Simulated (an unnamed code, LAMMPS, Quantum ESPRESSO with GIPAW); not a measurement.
# NMR parameters of a model of amorphous boron-doped silica, Si12B2O27, part 2 of 3

LAMMPS, the unnamed code and Quantum ESPRESSO with GIPAW; PBE.

So far: A classical quench; Relaxation by DFT.

### 3. Electric field gradients

Quadrupolar couplings follow from the ground-state density, with its shape near the nuclei restored by PAW, so they come from a single point.

This step: DFT, PBE, plane waves, PAW, scalar-relativistic, field gradients; PAW set soft_1, on the relaxed atoms.

input.yaml reads:

```yaml
crystal:
  lattice:
    - [8.6043763, -0.51018234, 0.3410579]
    - [-0.51018234, 8.46561304, -0.21721709]
    - [0.3410579, -0.21721709, 8.14094734]
  atoms:
    - { symbol: Si, position: [0.28154641, 0.59731801, 0.0948308] }
    - { symbol: Si, position: [0.41261831, 0.9515193, 0.19054094] }
[... 33 atom lines left out ...]
    - { symbol: O, position: [0.90723598, 0.7868941, 0.99407612] }
    - { symbol: O, position: [0.81346696, 0.52998649, 0.16196511] }
    - { symbol: O, position: [0.60892015, 0.73336323, 0.56154053] }
    - { symbol: O, position: [0.92772631, 0.00889246, 0.29118576] }
    - { symbol: O, position: [0.17838552, 0.60981043, 0.93729133] }
    - { symbol: O, position: [0.18473168, 0.55057878, 0.27017087] }
  symmetry: { detect: false }
kpoints:
  mp_grid: { grid: [2, 2, 2] }
scf:
  occupations: { method: fixed }
hamiltonian:
  xc: pbe
  pseudopotentials: { kind: paw, frozen_core: stored, paw: { folder: soft_1 } }
output:
  forces: true
  stress: true
  efg: { quadrupole_moments_barn: { B: 0.04059, O: -0.02558 } }
  write_density: true
  write_potential: true
  elf: true
  volumetric_format: npy
```

Started as:

```sh
dft run input.yaml --threads 4 --pin off --max-ram 16384MiB --backend cpu --events-out ev --progress --plain --runs-dir out
```

Log:

```text
[... set-up, SCF cycles and energies left out ...]
--- PAW observables at the nuclei: V_zz in 10²¹ V/m², potentials from the cell's mean, atoms counted from 1 ---
  atom   1  Si V_zz =    -1.894919   η = 0.2084   by run symmetry: not_imposed
            electrostatic potential = -1352.849580 V   contact ρ = none
  atom   2  Si V_zz =    +1.760593   η = 0.2601   by run symmetry: not_imposed
            electrostatic potential = -1352.660248 V   contact ρ = none
  atom   3  Si V_zz =    +2.636518   η = 0.2731   by run symmetry: not_imposed
            electrostatic potential = -1352.549040 V   contact ρ = none
  atom   4  Si V_zz =    -0.654286   η = 0.7235   by run symmetry: not_imposed
            electrostatic potential = -1353.159930 V   contact ρ = none
  atom   5  Si V_zz =    +2.039402   η = 0.2839   by run symmetry: not_imposed
            electrostatic potential = -1352.516751 V   contact ρ = none
  atom   6  Si V_zz =    +0.443337   η = 0.6997   by run symmetry: not_imposed
            electrostatic potential = -1353.013020 V   contact ρ = none
  atom   7  Si V_zz =    +0.758007   η = 0.7226   by run symmetry: not_imposed
            electrostatic potential = -1353.177782 V   contact ρ = none
  atom   8  Si V_zz =    +0.637236   η = 0.4873   by run symmetry: not_imposed
            electrostatic potential = -1352.885639 V   contact ρ = none
  atom   9  Si V_zz =    +1.077333   η = 0.6477   by run symmetry: not_imposed
            electrostatic potential = -1352.794789 V   contact ρ = none
  atom  10  Si V_zz =    -0.748183   η = 0.6505   by run symmetry: not_imposed
            electrostatic potential = -1352.915283 V   contact ρ = none
  atom  11  Si V_zz =    +1.995284   η = 0.1753   by run symmetry: not_imposed
            electrostatic potential = -1353.094063 V   contact ρ = none
  atom  12  Si V_zz =    -1.036592   η = 0.7083   by run symmetry: not_imposed
            electrostatic potential = -1352.900072 V   contact ρ = none
  atom  13  B  V_zz =    +2.541517   η = 0.1778   by run symmetry: not_imposed   C_q = +2.4944 MHz
            electrostatic potential = -318.379748 V   contact ρ = none
  atom  14  B  V_zz =    +2.637683   η = 0.0778   by run symmetry: not_imposed   C_q = +2.5888 MHz
            electrostatic potential = -318.059646 V   contact ρ = none
  atom  15  O  V_zz =   +10.634734   η = 0.0526   by run symmetry: not_imposed   C_q = -6.5778 MHz
            electrostatic potential = -617.647357 V   contact ρ = none
  atom  16  O  V_zz =   +11.939533   η = 0.1550   by run symmetry: not_imposed   C_q = -7.3849 MHz
            electrostatic potential = -617.573075 V   contact ρ = none
  atom  17  O  V_zz =   +10.654045   η = 0.0185   by run symmetry: not_imposed   C_q = -6.5898 MHz
            electrostatic potential = -617.643223 V   contact ρ = none
  atom  18  O  V_zz =    +8.611419   η = 0.5674   by run symmetry: not_imposed   C_q = -5.3263 MHz
            electrostatic potential = -617.826324 V   contact ρ = none
  atom  19  O  V_zz =   +10.818323   η = 0.6500   by run symmetry: not_imposed   C_q = -6.6914 MHz
            electrostatic potential = -617.604781 V   contact ρ = none
  atom  20  O  V_zz =    +8.736126   η = 0.2742   by run symmetry: not_imposed   C_q = -5.4035 MHz
            electrostatic potential = -617.823120 V   contact ρ = none
  atom  21  O  V_zz =    +9.757621   η = 0.5101   by run symmetry: not_imposed   C_q = -6.0353 MHz
            electrostatic potential = -617.546557 V   contact ρ = none
  atom  22  O  V_zz =   +10.916098   η = 0.1277   by run symmetry: not_imposed   C_q = -6.7518 MHz
            electrostatic potential = -617.509739 V   contact ρ = none
  atom  23  O  V_zz =   +10.528836   η = 0.2453   by run symmetry: not_imposed   C_q = -6.5123 MHz
            electrostatic potential = -617.636432 V   contact ρ = none
  atom  24  O  V_zz =    +9.376463   η = 0.2080   by run symmetry: not_imposed   C_q = -5.7995 MHz
            electrostatic potential = -617.888802 V   contact ρ = none
  atom  25  O  V_zz =    +9.103642   η = 0.4789   by run symmetry: not_imposed   C_q = -5.6308 MHz
[...]
atom  26  O  V_zz =   +10.601312   η = 0.2560   by run symmetry: not_imposed   C_q = -6.5571 MHz
[...]
atom  27  O  V_zz =    +9.419854   η = 0.4284   by run symmetry: not_imposed   C_q = -5.8264 MHz
[...]
atom  28  O  V_zz =   +10.494228   η = 0.1750   by run symmetry: not_imposed   C_q = -6.4909 MHz
[...]
atom  29  O  V_zz =   +10.613406   η = 0.8818   by run symmetry: not_imposed   C_q = -6.5646 MHz
[...]
atom  30  O  V_zz =    +9.177952   η = 0.2711   by run symmetry: not_imposed   C_q = -5.6768 MHz
[...]
atom  31  O  V_zz =    +9.383697   η = 0.5212   by run symmetry: not_imposed   C_q = -5.8040 MHz
[...]
atom  32  O  V_zz =   +10.670827   η = 0.6358   by run symmetry: not_imposed   C_q = -6.6001 MHz
[...]
atom  33  O  V_zz =   +12.279341   η = 0.1657   by run symmetry: not_imposed   C_q = -7.5950 MHz
[...]
atom  34  O  V_zz =    +9.719518   η = 0.3077   by run symmetry: not_imposed   C_q = -6.0117 MHz
            electrostatic potential = -617.635912 V   contact ρ = none
  atom  35  O  V_zz =    +9.254859   η = 0.1733   by run symmetry: not_imposed   C_q = -5.7243 MHz
            electrostatic potential = -617.668021 V   contact ρ = none
  atom  36  O  V_zz =    +9.413656   η = 0.3795   by run symmetry: not_imposed   C_q = -5.8225 MHz
            electrostatic potential = -617.618241 V   contact ρ = none
  atom  37  O  V_zz =   +10.970172   η = 0.0269   by run symmetry: not_imposed   C_q = -6.7853 MHz
            electrostatic potential = -617.448405 V   contact ρ = none
  atom  38  O  V_zz =   +10.858573   η = 0.5047   by run symmetry: not_imposed   C_q = -6.7163 MHz
            electrostatic potential = -617.396534 V   contact ρ = none
  atom  39  O  V_zz =   +12.222878   η = 0.1183   by run symmetry: not_imposed   C_q = -7.5601 MHz
            electrostatic potential = -617.527077 V   contact ρ = none
  atom  40  O  V_zz =   +10.084098   η = 0.1995   by run symmetry: not_imposed   C_q = -6.2372 MHz
            electrostatic potential = -617.632289 V   contact ρ = none
  atom  41  O  V_zz =   +10.968858   η = 0.0956   by run symmetry: not_imposed   C_q = -6.7845 MHz
            electrostatic potential = -617.340232 V   contact ρ = none
--- Band table (eV; the first three rows and the last of 8) ---
[...]
```

Elapsed: 20 s, on 4 threads of Arm Neoverse V2, shared host; peak memory 2.1 GiB.

The largest coupling is 7.6 MHz, on O33 (bridging Si-O-Si).

ELF in the ac plane at fractional y = 0.596, with atoms of Si and B and O within 0.2 Å of it. It is the smooth field of the valence electrons, not physical close to the nuclei.

Values, 12 rows by 16 columns, each cell a mean:
```
0.11 0.64 0.66 0.63 0.69 0.20 0.16 0.12 0.31 0.77 0.60 0.78 0.49 0.24 0.37 0.31
0.26 0.42 0.75 0.76 0.58 0.11 0.06 0.13 0.23 0.65 0.73 0.78 0.41 0.34 0.68 0.60
0.30 0.21 0.30 0.27 0.12 0.05 0.39 0.61 0.37 0.16 0.33 0.37 0.09 0.22 0.56 0.55
0.19 0.63 0.74 0.62 0.23 0.08 0.56 0.75 0.61 0.27 0.08 0.02 0.01 0.03 0.12 0.10
0.32 0.75 0.62 0.80 0.62 0.06 0.23 0.47 0.38 0.24 0.30 0.11 0.01 0.02 0.05 0.04
0.22 0.61 0.77 0.72 0.47 0.06 0.03 0.16 0.16 0.20 0.28 0.11 0.02 0.19 0.39 0.32
0.24 0.24 0.27 0.24 0.08 0.01 0.01 0.07 0.23 0.36 0.33 0.18 0.06 0.27 0.50 0.53
0.18 0.35 0.70 0.71 0.49 0.16 0.01 0.02 0.14 0.32 0.34 0.19 0.09 0.13 0.22 0.29
0.11 0.57 0.78 0.74 0.74 0.29 0.03 0.01 0.02 0.06 0.06 0.14 0.42 0.44 0.20 0.05
0.04 0.35 0.68 0.79 0.61 0.21 0.09 0.03 0.01 0.00 0.06 0.45 0.78 0.81 0.69 0.21
0.02 0.08 0.25 0.31 0.24 0.16 0.21 0.10 0.02 0.05 0.08 0.27 0.71 0.79 0.64 0.22
0.06 0.48 0.71 0.73 0.39 0.22 0.33 0.16 0.09 0.49 0.63 0.49 0.27 0.33 0.22 0.10
```
Columns run along a (8.6 Å), rows up along c (8.2 Å). Atoms in or near the plane, at fractional coordinates: Si at (0.28, 0.09), Si at (0.82, 0.98), Si at (0.08, 0.44), B at (0.56, 0.56), O at (0.65, 0.92), O at (0.15, 0.61), O at (0.18, 0.94).

Valence density in the ac plane at fractional y = 0.596, with atoms of Si and B and O within 0.2 Å of it. It is the smooth field of the valence electrons, not physical close to the nuclei.

Ten steps, logarithmic in the rise over the least value, from '0' (0.0 e/Å³) to '9' (7.0 e/Å³), each cell a mean:
```
135898632221247886422332
236899631111258997533443
335787421111247886434554
333454310112234554323454
323332100123322222112333
223432101245432110001122
135664211245542100000001
247886311235544210000000
247997410123454320000001
246886310012445421000112
334554200001345431001233
323332100001234431112344
322332100000123321112344
333554210000012221111223
234676420000001111111112
124788631000000001232211
014688632100000012454310
012466532110000013576521
001244332210000013577531
001233223321000112466421
012344323331112233344321
124676533322124554322221
```
Columns run along a (8.6 Å), rows up along c (8.2 Å). Atoms in or near the plane, at fractional coordinates: Si at (0.28, 0.09), Si at (0.82, 0.98), Si at (0.08, 0.44), B at (0.56, 0.56), O at (0.65, 0.92), O at (0.15, 0.61), O at (0.18, 0.94).

### 4. The SCF step for GIPAW

The magnetic response is built on the occupied wave functions of its own program, converged tightly since errors pass straight into the currents. One k-point at (¼, ¼, ¼) stands for the zone, which converges faster than Γ at the same cost.

A patched development version of Quantum ESPRESSO. The PAW files were made with ld1.x from the pslibrary 1.0.0 recipes, with GIPAW reconstruction switched on.

scf.in reads:

```
&control
  calculation = 'scf'
  prefix = 'x'
  outdir = './tmp/'
  pseudo_dir = './'
/
&system
  ibrav = 0
  nat = 41
  ntyp = 3
  ecutwfc = 50
  ecutrho = 330
  nbnd = 108
  nosym = .true.
/
&electrons
  conv_thr = 1.0d-09
  mixing_beta = 0.7
  electron_maxstep = 100
/
ATOMIC_SPECIES
  Si 28.085 Si.pbe-n-kjpaw_psl.1.0.0-gipaw.UPF
  B 10.810 B.pbe-n-kjpaw_psl.1.0.0-gipaw.UPF
  O 15.999 O.pbe-n-kjpaw_psl.1.0.0-gipaw.UPF
CELL_PARAMETERS angstrom
  8.60437630 -0.51018234 0.34105790
  -0.51018234 8.46561304 -0.21721709
  0.34105790 -0.21721709 8.14094734
ATOMIC_POSITIONS crystal
  Si 0.28154641 0.59731801 0.09483080
  Si 0.41261831 0.95151930 0.19054094
  Si 0.74861120 0.06225407 0.33638795
  Si 0.82481762 0.60236974 0.98104820
  Si 0.07690195 0.96744306 0.39240214
  Si 0.68276978 0.89386595 0.65891305
  Si 0.46651303 0.10167988 0.85989311
  Si 0.76953691 0.43402821 0.32971894
  Si 0.07657336 0.59788828 0.43696766
  Si 0.14309594 0.12811528 0.73827556
  Si 0.51684760 0.45533599 0.87124273
  Si 0.10122213 0.49734901 0.78801676
  B 0.92763709 0.89107169 0.86849133
  B 0.56261216 0.57288754 0.56397108
  O 0.38596705 0.76692499 0.12282634
  O 0.25953255 0.98874865 0.31422731
  O 0.03867146 0.78010240 0.43204602
  O 0.65147902 0.59636427 0.91908878
  O 0.84322344 0.85783056 0.73222196
  O 0.91438011 0.49661493 0.83785899
  O 0.03606152 1.02236236 0.87811615
  O 0.14127938 0.31566368 0.78664351
  O 0.07939344 0.08551508 0.55747831
  O 0.40439739 0.07818134 0.05037409
  O 0.38685748 0.45511131 0.02943285
  O 0.75357402 0.24495273 0.28461798
  O 0.71377435 0.03912535 0.53366386
  O 0.15496299 0.57413641 0.60893900
  O 0.46717156 0.50603304 0.69331939
  O 0.91348218 0.47969379 0.44682532
  O 0.56963704 0.27645328 0.84789186
  O 0.60740502 0.47661373 0.43128139
  O 0.59100603 0.97022035 0.25472834
  O 0.32305744 0.08835863 0.73993005
  O 0.56975744 0.95624965 0.81079651
  O 0.90723598 0.78689410 0.99407612
  O 0.81346696 0.52998649 0.16196511
  O 0.60892015 0.73336323 0.56154053
  O 0.92772631 0.00889246 0.29118576
  O 0.17838552 0.60981043 0.93729133
  O 0.18473168 0.55057878 0.27017087
K_POINTS crystal
  1
  0.25 0.25 0.25 1
```

Started as:

```sh
mpirun -np 4 pw.x -in scf.in > scf.out
```

Log:

```text
bravais-lattice index     =            0
     lattice parameter (alat)  =      16.3012  a.u.
     unit-cell volume          =    3978.5701 (a.u.)^3
     number of atoms/cell      =           41
     number of atomic types    =            3
     number of electrons       =       216.00
     number of Kohn-Sham states=          108
     kinetic-energy cutoff     =      50.0000  Ry
     charge density cutoff     =     330.0000  Ry
     scf convergence threshold =      1.0E-09
     mixing beta               =       0.7000
     number of iterations used =            8  plain     mixing
     Exchange-correlation= SLA-PW-PBX-PBC
                           (   1   4   3   4   0   0   0)
[...]
Si                4.00    28.08500     Si( 1.00)
     B                 3.00    10.81000     B ( 1.00)
     O                 6.00    15.99900     O ( 1.00)

     No symmetry found
[...]
number of k points=     1
[...]
Dense  grid:   402733 G-vectors     FFT dimensions: (  96,  96,  90)

     Smooth grid:   190049 G-vectors     FFT dimensions: (  75,  75,  72)

     Check: negative core charge=   -0.000003

     Initial potential from superposition of free atoms

     starting charge     215.9927, renormalised to     216.0000
     Starting wfcs are  164 randomized atomic wfcs

     Self-consistent Calculation

     iteration #  1     ecut=    50.00 Ry     beta= 0.70
     Davidson diagonalization with overlap
     ethr =  1.00E-02,  avg # of iterations =  2.0

     negative rho (up, down):  2.259E-05 0.000E+00

     total energy              =   -1703.83781512 Ry
     estimated scf accuracy    <      12.85636942 Ry

     iteration #  2     ecut=    50.00 Ry     beta= 0.70
     Davidson diagonalization with overlap
     ethr =  5.95E-03,  avg # of iterations =  8.0

     negative rho (up, down):  1.768E-04 0.000E+00

     total energy              =   -1711.76992300 Ry
     estimated scf accuracy    <       4.26190935 Ry

     iteration #  3     ecut=    50.00 Ry     beta= 0.70
     Davidson diagonalization with overlap
     ethr =  1.97E-03,  avg # of iterations =  2.0

     negative rho (up, down):  1.784E-04 0.000E+00

     total energy              =   -1711.62637294 Ry
     estimated scf accuracy    <       1.32880231 Ry

     iteration #  4     ecut=    50.00 Ry     beta= 0.70
     Davidson diagonalization with overlap
     ethr =  6.15E-04,  avg # of iterations =  5.0

     negative rho (up, down):  2.012E-04 0.000E+00

     total energy              =   -1712.60814723 Ry
     estimated scf accuracy    <       0.25790916 Ry

     iteration #  5     ecut=    50.00 Ry     beta= 0.70
     Davidson diagonalization with overlap
     ethr =  1.19E-04,  avg # of iterations =  5.0

     negative rho (up, down):  1.631E-04 0.000E+00

     total energy              =   -1712.71968740 Ry
     estimated scf accuracy    <       0.00826417 Ry

     iteration #  6     ecut=    50.00 Ry     beta= 0.70
     Davidson diagonalization with overlap
     ethr =  3.83E-06,  avg # of iterations = 11.0

     negative rho (up, down):  1.281E-04 0.000E+00

     total energy              =   -1712.73162773 Ry
     estimated scf accuracy    <       0.15969782 Ry

[...]
total energy              =   -1712.74635248 Ry
[...]
iteration # 20     ecut=    50.00 Ry     beta= 0.70
     Davidson diagonalization with overlap
     ethr =  3.09E-11,  avg # of iterations =  6.0

     negative rho (up, down):  1.208E-04 0.000E+00

     total energy              =   -1712.74635251 Ry
     estimated scf accuracy    <          7.4E-09 Ry

     iteration # 21     ecut=    50.00 Ry     beta= 0.70
     Davidson diagonalization with overlap
     ethr =  3.45E-12,  avg # of iterations =  6.0

     negative rho (up, down):  1.208E-04 0.000E+00

     total energy              =   -1712.74635252 Ry
     estimated scf accuracy    <          6.2E-09 Ry

     iteration # 22     ecut=    50.00 Ry     beta= 0.70
     Davidson diagonalization with overlap
     ethr =  2.88E-12,  avg # of iterations =  4.0

     negative rho (up, down):  1.208E-04 0.000E+00

     End of self-consistent calculation
     [one-electron energies left out]

!    total energy              =   -1712.74635252 Ry
     total all-electron energy =    -11128.241375 Ry
     estimated scf accuracy    <          9.6E-10 Ry

     The total energy is the sum of the following terms:
     one-electron contribution =    -658.88846992 Ry
     hartree contribution      =     440.53637739 Ry
     xc contribution           =    -286.08109594 Ry
     ewald contribution        =    -512.64863660 Ry
     one-center paw contrib.   =    -695.66452744 Ry

     convergence has been achieved in  22 iterations
[...]
JOB DONE.
```

(Part 2 of 3 ends here.)

[Banner, clock, file and message-heading lines were taken out of the pw.x and gipaw.x logs.]

[Logs are printed without paths, hosts, clocks, repeated set-up lines and the standing remarks that a program may print on its own settings, such as how far it seeks lower states.]

[Hosts, paths, dates, database ids (printed as entryN), source tags and the programs' standing remarks are cut or masked in the printed files.]

[Where a shifted k mesh is named, it is that of the shielding runs; field gradients and relaxations by the unnamed code can have run on the unshifted mesh.]

[This study's Quantum ESPRESSO runs used a patched development version (8.0dev).]
